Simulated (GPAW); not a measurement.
### Near-edge structure at the As K edge of zinc-blende (GaAs)₁₋ₓ(InAs)ₓ at x = 1

Symmetry: F-43m, No. 216, cubic system. The conventional cell has a = 6.058 Å, b = 6.058 Å, c = 6.058 Å, α = 90.00°, β = 90.00°, γ = 90.00°. Nearest to In lie 4 As at 2.62 Å. As has 4 In at 2.62 Å nearest. 16-atom zinc-blende cell, 8 of 8 Ga sites taken by In at random, lattice constants typed for the ends and interpolated (Vegard). Farther neighbours are not listed.

- method: X-ray absorption from dipole matrix elements to empty bands, plane-wave PAW LDA (and 1 further level or step)
- program: GPAW 26.7.0
- settings of one run: absorber element As, edge K, core hole XCH, cutoff 400 eV, 3×3×3 k-mesh, smearing width 0.1 eV, charge keyword -1 e, hole distance 8.567 Å, k mesh spectrum 4×4×4, empty bands 227, core width tabulated 2.14 eV
- cost: 3 runs, 6.6 min in all on 4 MPI ranks of Arm Neoverse V2, shared host (the runs of this entry)
- notes: The unit cell’s mesh shows no gap over 0.35 eV. That is right for a metallic compound; for a small-gap or correlated insulator it would be the fault of the functional or of the assumed magnetic order, and the hole would be screened too well.
- absorber and edge: As K, atom 2 of the ground-state input (counted from 1)
- surroundings: 4 In at 2.62 Å (tetrahedral)
- highest intensity below 24 eV: 3.4 eV above the zero, height 1.55

The As K edge of atom 2, with 4 In at 2.62 Å (tetrahedral), has its highest intensity of the first 24 eV at 3.4 eV above the zero, 1.6 times the mean level of the first 20 eV (Gaussian full width 2.14 eV up to 4 eV, rising linearly to 3.5 eV at 25 eV). The script folds with a Gaussian, whereas the core hole's own line is a Lorentzian, so the onset is too steep and the first peak too high.

[Hosts, paths, dates, database ids (printed as entryN), source tags and the programs' standing remarks are cut or masked in the printed files.]

[Lists of maxima count a maximum above −3 eV only where it reaches 4 % of the highest in the window and stands out from its surroundings by 2 % of it (1.5 % where it reaches 55 %); shoulders and weaker maxima are passed over, and of the rest the first, up to two pre-edge ones and the few strongest are named.]
